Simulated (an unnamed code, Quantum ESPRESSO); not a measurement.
# Mode couplings of YTl in the Bh ordering in a second program, part 4 of 4

Each step names its level of theory.

So far, highest frequency, solved or plainly interpolated (cm⁻¹): step 4 (phonons and couplings with ph.x: cold smearing of 0.2 eV) 163. The relaxed cell has a = 3.593, c = 4.810 Å (conventional setting).

The structure was built from a prototype and need not be the compound's stable phase.

## (7) Phonons and couplings with ph.x: cold smearing of 0.2 eV (run 2)

Level of this step: DFT LDA, scalar-relativistic, plane waves, GBRV ultrasoft pseudopotentials (Quantum ESPRESSO).

ph.x gives each mode's frequency and linewidth; λ of a mode follows from Gaussian double-delta sums over the k mesh, here at four widths.

The input, ph.in:

```
phonons and couplings
 &inputph
    prefix='x',
    outdir='./tmp',
    tr2_ph=1.0d-15,
    fildyn='x.dyn',
    fildvscf='dvscf',
    ldisp=.true.,
    nq1=2,
    nq2=2,
    nq3=2,
    electron_phonon='simple',
    el_ph_ngauss=0,
    el_ph_sigma=0.00734986,
    el_ph_nsigma=4,
    alpha_mix(1)=0.5,
    amass(1)=204.38,
    amass(2)=88.9058,
 /
```

Launch:

```
> OMP_NUM_THREADS=1 mpirun -n 4 ph.x -nk 4 -in ph.in > ph.x.log
```

Log:

```text
[banner, memory and clock lines left out]
Program PHONON v.7.5

     ./tmp/x.save/

     IMPORTANT: XC functional enforced from input :
     Exchange-correlation= PZ
                           (   1   1   0   0   0   0   0)
     Any further DFT definition will be discarded
     Please, verify this is what you really want

     G-vector sticks info

     Check: negative core charge=   -0.000002

     negative rho (up, down):  5.119E-02 0.000E+00
     Reading collected, re-writing distributed wavefunctions in ./tmp/

     Dynamical matrices for ( 2, 2, 2)  uniform grid of q-points
     (   4 q-points):
       N         xq(1)         xq(2)         xq(3)
       1   0.000000000   0.000000000   0.000000000
       2   0.000000000   0.000000000  -0.373456404
       3   0.000000000  -0.577350269   0.000000000
       4   0.000000000  -0.577350269  -0.373456404

     Number and degeneracy of irreps per q-point
       N         xq(1)         xq(2)         xq(3)   N irreps
       1   0.000000000   0.000000000   0.000000000       4
        2   2   1   1
       2   0.000000000   0.000000000  -0.373456404       4
        1   1   2   2
       3   0.000000000  -0.577350269   0.000000000       6
     No degeneracy
       4   0.000000000  -0.577350269  -0.373456404       6
     No degeneracy

     Saving dvscf to file. Distribute only q points, not irreducible representations.

     Calculation of q =    0.0000000   0.0000000   0.0000000

     phonons and couplings

     bravais-lattice index     =            4
     lattice parameter (alat)  =       6.7898  a.u.
     unit-cell volume          =     362.9406 (a.u.)^3
     number of atoms/cell      =            2
     number of atomic types    =            2
     kinetic-energy cut-off    =      45.0000  Ry
     charge density cut-off    =     360.0000  Ry
     convergence threshold     =      1.0E-15
     beta                      =       0.5000
     number of iterations used =            4
     Exchange-correlation= PZ
                           (   1   1   0   0   0   0   0)

     celldm(1)=    6.78982  celldm(2)=    0.00000  celldm(3)=    1.33884
     celldm(4)=    0.00000  celldm(5)=    0.00000  celldm(6)=    0.00000

     crystal axes: (cart. coord. in units of alat)
               a(1) = (  1.0000  0.0000  0.0000 )
               a(2) = ( -0.5000  0.8660  0.0000 )
               a(3) = (  0.0000  0.0000  1.3388 )

     reciprocal axes: (cart. coord. in units 2 pi/alat)
               b(1) = (  1.0000  0.5774 -0.0000 )
               b(2) = (  0.0000  1.1547  0.0000 )
               b(3) = (  0.0000 -0.0000  0.7469 )

     Atoms inside the unit cell:

     Cartesian axes

     site n.  atom      mass           positions (alat units)
        1  Tl    204.3800   tau(    1) = (   -0.00000    0.57735    0.33471  )
        2  Y      88.9058   tau(    2) = (    0.50000    0.28868    1.00413  )

     Computing dynamical matrix for
                    q = (   0.0000000   0.0000000   0.0000000 )

     13 Sym.Ops. (with q -> -q+G )

     G cutoff =  420.3967  (  41953 G-vectors)     FFT grid: ( 45, 45, 60)
     G cutoff =  210.1983  (  14793 G-vectors)  smooth grid: ( 30, 30, 40)

     number of k points=    56  Marzari-Vanderbilt smearing, width (Ry)=  0.0147

     PseudoPot. # 1 for Tl read from file:
     ./pseudo/Tl.upf
     Pseudo is Ultrasoft + core correction, Zval = 13.0
     Using radial grid of  899 points,  6 beta functions with:
                l(1) =   0
                l(2) =   0
                l(3) =   1
                l(4) =   1
                l(5) =   2
                l(6) =   2
     Q(r) pseudized with  6 coefficients,  rinner =    1.100   1.100   1.100
                                                       1.100   1.100

     PseudoPot. # 2 for Y  read from file:
     ./pseudo/Y.upf
     Pseudo is Ultrasoft + core correction, Zval = 11.0
     Using radial grid of  885 points,  6 beta functions with:
                l(1) =   0
                l(2) =   0
                l(3) =   1
                l(4) =   1
                l(5) =   2
                l(6) =   2
     Q(r) pseudized with  8 coefficients,  rinner =    1.200   1.200   1.200
                                                       1.200   1.200

     Mode symmetry, D_3h (-62m) point group:

     Atomic displacements:
     There are    4 irreducible representations

     Representation     1      2 modes -  To be done

     Representation     2      2 modes -  To be done

     Representation     3      1 modes -  To be done

     Representation     4      1 modes -  To be done

     Alpha used in Ewald sum =   2.8000

     negative rho (up, down):  5.119E-02 0.000E+00

     Representation #   1 modes #   1   2

     Self-consistent Calculation

     Pert. #  1: Fermi energy shift (Ry) =     7.9960E-19    -1.5673E-37
     Pert. #  2: Fermi energy shift (Ry) =     2.5750E-19    -6.2693E-38

      thresh= 1.000E-02 alpha_mix =  0.500 |ddv_scf|^2 =  5.881E-07

     Pert. #  1: Fermi energy shift (Ry) =    -2.4395E-19    -1.2245E-39
     Pert. #  2: Fermi energy shift (Ry) =     3.3881E-19    -4.8979E-40

      thresh= 7.669E-05 alpha_mix =  0.500 |ddv_scf|^2 =  1.547E-08

     Pert. #  1: Fermi energy shift (Ry) =    -4.5175E-19     0.0000E+00
     Pert. #  2: Fermi energy shift (Ry) =     2.2136E-19     3.0612E-41

      thresh= 1.244E-05 alpha_mix =  0.500 |ddv_scf|^2 =  1.344E-09

     Pert. #  1: Fermi energy shift (Ry) =    -1.8070E-20    -2.2959E-41
     Pert. #  2: Fermi energy shift (Ry) =     9.0350E-20    -2.2959E-41

      thresh= 3.666E-06 alpha_mix =  0.500 |ddv_scf|^2 =  1.012E-11

     Pert. #  1: Fermi energy shift (Ry) =     9.9385E-20    -1.9132E-42
     Pert. #  2: Fermi energy shift (Ry) =     2.3039E-19     1.9132E-42

      thresh= 3.181E-07 alpha_mix =  0.500 |ddv_scf|^2 =  6.245E-13

     Pert. #  1: Fermi energy shift (Ry) =    -7.2280E-20     8.3704E-43
     Pert. #  2: Fermi energy shift (Ry) =     3.0719E-19     7.1746E-43

      thresh= 7.903E-08 alpha_mix =  0.500 |ddv_scf|^2 =  5.601E-15

     Pert. #  1: Fermi energy shift (Ry) =    -3.4333E-19     2.4513E-42
     Pert. #  2: Fermi energy shift (Ry) =     3.2526E-19     1.0762E-42

      thresh= 7.484E-09 alpha_mix =  0.500 |ddv_scf|^2 =  5.050E-16

     End of self-consistent calculation

     Convergence has been achieved

     Representation #   2 modes #   3   4

     Self-consistent Calculation

     Pert. #  1: Fermi energy shift (Ry) =     5.4210E-19     2.1943E-37
     Pert. #  2: Fermi energy shift (Ry) =     1.0842E-19     3.1347E-38

      thresh= 1.000E-02 alpha_mix =  0.500 |ddv_scf|^2 =  1.151E-06

[...]
1.200   1.200

     atomic species   valence    mass     pseudopotential
     Tl               13.00   204.38000     Tl( 1.00)
     Y                11.00    88.90580     Y ( 1.00)

     12 Sym. Ops. (no inversion) found

   Cartesian axes

     site n.     atom                  positions (alat units)
         1        Tl     tau(   1) = (  -0.0000000   0.5773503   0.3347111  )
         2        Y      tau(   2) = (   0.5000000   0.2886751   1.0041333  )

     number of k points=   248  Marzari-Vanderbilt smearing, width (Ry)=  0.0147

     Number of k-points >= 100: set verbosity='high' to print them.

     Dense  grid:    41953 G-vectors     FFT dimensions: (  45,  45,  60)

     Smooth grid:    14793 G-vectors     FFT dimensions: (  30,  30,  40)

     Check: negative core charge=   -0.000002

     The potential is recalculated from file :
     ./tmp/_ph0/x.q_4/x.save/charge-density

     negative rho (up, down):  5.119E-02 0.000E+00
     Starting wfcs are   22 atomic wfcs

     Band Structure Calculation
     Davidson diagonalization with overlap

     ethr =  4.17E-11,  avg # of iterations = 18.7

     End of band structure calculation

     Number of k-points >= 100: set verbosity='high' to print the bands.

     the Fermi energy is    11.6739 ev

     Writing config to output data dir ./tmp/_ph0/x.q_4/x.save/ :
     XML data file

     phonons and couplings

     bravais-lattice index     =            4
     lattice parameter (alat)  =       6.7898  a.u.
     unit-cell volume          =     362.9406 (a.u.)^3
     number of atoms/cell      =            2
     number of atomic types    =            2
     kinetic-energy cut-off    =      45.0000  Ry
     charge density cut-off    =     360.0000  Ry
     convergence threshold     =      1.0E-15
     beta                      =       0.5000
     number of iterations used =            4
     Exchange-correlation= PZ
                           (   1   1   0   0   0   0   0)

     celldm(1)=    6.78982  celldm(2)=    0.00000  celldm(3)=    1.33884
     celldm(4)=    0.00000  celldm(5)=    0.00000  celldm(6)=    0.00000

     crystal axes: (cart. coord. in units of alat)
               a(1) = (  1.0000  0.0000  0.0000 )
               a(2) = ( -0.5000  0.8660  0.0000 )
               a(3) = (  0.0000  0.0000  1.3388 )

     reciprocal axes: (cart. coord. in units 2 pi/alat)
               b(1) = (  1.0000  0.5774 -0.0000 )
               b(2) = (  0.0000  1.1547  0.0000 )
               b(3) = (  0.0000 -0.0000  0.7469 )

     Atoms inside the unit cell:

     Cartesian axes

     site n.  atom      mass           positions (alat units)
        1  Tl    204.3800   tau(    1) = (   -0.00000    0.57735    0.33471  )
        2  Y      88.9058   tau(    2) = (    0.50000    0.28868    1.00413  )

     Computing dynamical matrix for
                    q = (   0.0000000  -0.5773503  -0.3734564 )

      5 Sym.Ops. (with q -> -q+G )

     G cutoff =  420.3967  (  41953 G-vectors)     FFT grid: ( 45, 45, 60)
     G cutoff =  210.1983  (  14793 G-vectors)  smooth grid: ( 30, 30, 40)

     number of k points=   248  Marzari-Vanderbilt smearing, width (Ry)=  0.0147

     PseudoPot. # 1 for Tl read from file:
     ./pseudo/Tl.upf
     Pseudo is Ultrasoft + core correction, Zval = 13.0
     Using radial grid of  899 points,  6 beta functions with:
[...]
l(5) =   2
                l(6) =   2
     Q(r) pseudized with  6 coefficients,  rinner =    1.100   1.100   1.100
                                                       1.100   1.100

     PseudoPot. # 2 for Y  read from file:
     ./pseudo/Y.upf
     Pseudo is Ultrasoft + core correction, Zval = 11.0
     Using radial grid of  885 points,  6 beta functions with:
                l(1) =   0
                l(2) =   0
                l(3) =   1
                l(4) =   1
                l(5) =   2
                l(6) =   2
     Q(r) pseudized with  8 coefficients,  rinner =    1.200   1.200   1.200
                                                       1.200   1.200

     Atomic displacements:
     There are    6 irreducible representations

     Representation     1      1 modes -  To be done

     Representation     2      1 modes -  To be done

     Representation     3      1 modes -  To be done

     Representation     4      1 modes -  To be done

     Representation     5      1 modes -  To be done

     Representation     6      1 modes -  To be done

     Alpha used in Ewald sum =   2.8000

     negative rho (up, down):  5.119E-02 0.000E+00

     Representation #   1 mode #   1

     Self-consistent Calculation

[...]
End of self-consistent calculation

     Convergence has been achieved

     Representation #   2 mode #   2

     Self-consistent Calculation

[...]
End of self-consistent calculation

     Convergence has been achieved

     Representation #   3 mode #   3

     Self-consistent Calculation

[...]
End of self-consistent calculation

     Convergence has been achieved

     Representation #   4 mode #   4

     Self-consistent Calculation

[...]
End of self-consistent calculation

     Convergence has been achieved

     Representation #   5 mode #   5

     Self-consistent Calculation

[...]
End of self-consistent calculation

     Convergence has been achieved

     Representation #   6 mode #   6

     Self-consistent Calculation

[...]
thresh= 2.042E-04 alpha_mix =  0.500 |ddv_scf|^2 =  1.390E-08

      thresh= 1.179E-05 alpha_mix =  0.500 |ddv_scf|^2 =  9.012E-10

      thresh= 3.002E-06 alpha_mix =  0.500 |ddv_scf|^2 =  9.683E-12

      thresh= 3.112E-07 alpha_mix =  0.500 |ddv_scf|^2 =  3.196E-13

      thresh= 5.654E-08 alpha_mix =  0.500 |ddv_scf|^2 =  4.758E-14

      thresh= 2.181E-08 alpha_mix =  0.500 |ddv_scf|^2 =  3.353E-14

      thresh= 1.831E-08 alpha_mix =  0.500 |ddv_scf|^2 =  1.115E-15

      thresh= 3.339E-09 alpha_mix =  0.500 |ddv_scf|^2 =  1.042E-16

     End of self-consistent calculation

     Convergence has been achieved

     Number of q in the star =    3
     List of q in the star:
          1   0.000000000  -0.577350269  -0.373456404
          2   0.500000000   0.288675135   0.373456404
          3  -0.500000000   0.288675135   0.373456404

     Diagonalizing the dynamical matrix

     q = (    0.000000000  -0.577350269  -0.373456404 )

 **************************************************************************
     freq (    1) =      -1.200331 [THz] =     -40.038725 [cm-1]
     freq (    2) =       1.356338 [THz] =      45.242566 [cm-1]
     freq (    3) =       2.181194 [THz] =      72.756786 [cm-1]
     freq (    4) =       3.190773 [THz] =     106.432747 [cm-1]
     freq (    5) =       3.772548 [THz] =     125.838670 [cm-1]
     freq (    6) =       4.322061 [THz] =     144.168439 [cm-1]
 **************************************************************************

     Gaussian Broadening:   0.007 Ry, ngauss=   0
     DOS = 14.572668 states/spin/Ry/Unit Cell at Ef= 11.665559 eV
     double delta at Ef =232.168150
[...]
Gaussian Broadening:   0.015 Ry, ngauss=   0
     DOS = 15.262160 states/spin/Ry/Unit Cell at Ef= 11.654387 eV
     double delta at Ef =373.475897
[...]
Gaussian Broadening:   0.022 Ry, ngauss=   0
     DOS = 14.394044 states/spin/Ry/Unit Cell at Ef= 11.630544 eV
     double delta at Ef =365.931401
[...]
lambda(    5)=  0.1003   gamma=   19.62 GHz
     lambda(    6)=  0.0712   gamma=   18.28 GHz

     Gaussian Broadening:   0.029 Ry, ngauss=   0
     DOS = 13.611139 states/spin/Ry/Unit Cell at Ef= 11.604420 eV
     double delta at Ef =348.805572
     lambda(    1)= -0.2790   gamma=    5.23 GHz
     lambda(    2)=  0.1609   gamma=    3.85 GHz
     lambda(    3)=  0.1084   gamma=    6.70 GHz
     lambda(    4)=  0.0748   gamma=    9.89 GHz
     lambda(    5)=  0.0947   gamma=   17.52 GHz
     lambda(    6)=  0.0777   gamma=   18.87 GHz
```

Hardware: 4 MPI ranks of Arm Neoverse V2, shared host.

Numbers from this step:

```yaml
highest_frequency_solved_or_plainly_interpolated: 162.5 cm⁻¹
```

As ph.x prints them, no sum rule imposed; at the zone centre the sum is no linewidth. Double-delta sums:

```tsv
q1	q2	q3	star	mode	omega (meV)	lambda_q, sigma 0.1 eV	lambda_q, sigma 0.2 eV	lambda_q, sigma 0.3 eV	lambda_q, sigma 0.4 eV	half width at sigma 0.2 (meV)
0	0	0	1	1	-1.16	0	0	0	0	0
0	0	0	1	2	-1.16	0	0	0	0	0
0	0	0	1	3	-0.9127	0	0	0	0	0
0	0	0	1	4	10.41	0.1147	0.0652	0.0633	0.0614	0.0249
0	0	0	1	5	10.41	0.1147	0.0652	0.0633	0.0614	0.0249
0	0	0	1	6	20.14	0.0113	0.0106	0.0216	0.0309	0.01522
0	0	0.5	1	1	5.049	0.0537	0.0786	0.0829	0.0872	0.007072
0	0	0.5	1	2	5.049	0.0537	0.0786	0.0829	0.0872	0.007072
0	0	0.5	1	3	8.107	0.0428	0.2384	0.2378	0.2135	0.05521
0	0	0.5	1	4	8.107	0.0428	0.2384	0.2378	0.2135	0.05521
0	0	0.5	1	5	11.31	0.0042	0.0383	0.042	0.039	0.01725
0	0	0.5	1	6	16.24	0.0164	0.085	0.0786	0.067	0.07899
0	0.5	0	3	1	-2.5	-3.908	-2.103	-1.511	-1.218	0.04632
0	0.5	0	3	2	6.729	0.3003	0.2178	0.1861	0.1691	0.03474
0	0.5	0	3	3	9.364	0.0794	0.0544	0.0549	0.0635	0.01683
0	0.5	0	3	4	13.96	0.043	0.0381	0.0462	0.0524	0.02618
0	0.5	0	3	5	17.03	0.0216	0.0273	0.0452	0.056	0.02783
0	0.5	0	3	6	18.09	0.0158	0.0751	0.091	0.0962	0.08664
0	0.5	0.5	3	1	-4.964	-0.3855	-0.3393	-0.2931	-0.279	0.02949
0	0.5	0.5	3	2	5.609	0.1079	0.2148	0.181	0.1609	0.02382
0	0.5	0.5	3	3	9.021	0.0137	0.0958	0.1077	0.1084	0.02746
0	0.5	0.5	3	4	13.2	0.0127	0.0645	0.0731	0.0748	0.03954
0	0.5	0.5	3	5	15.6	0.1425	0.1138	0.1003	0.0947	0.09764
0	0.5	0.5	3	6	17.87	0.0077	0.0596	0.0712	0.0777	0.06712
```

Between step 4 and this run (k-mesh 10×10×6) the value for the highest frequency, solved or plainly interpolated moves from 163 cm⁻¹ to 162 cm⁻¹.

## (8) Summary of results

```json
{
  "phonon run of the rows without a label of their own": "LDA, q 2×2×2, k 10×10×6"
}
```

In the run with cold smearing of 0.2 eV: a mode at q = (0, 0.5, 0.5) is imaginary, 40.0i cm⁻¹, so the lattice is unstable on these meshes and at this level, and no λ is read from its Gaussian sums. Spin–orbit coupling, left out here, matters for Tl. The structure was built by hand as an ordered model, and its stability against other phases was not tested.

[Logs are printed without paths, hosts, clocks, repeated set-up lines and the standing remarks that a program may print on its own settings, such as how far it seeks lower states.]

[Hosts, paths, dates, database ids (printed as entryN), source tags and the programs' standing remarks are cut or masked in the printed files.]
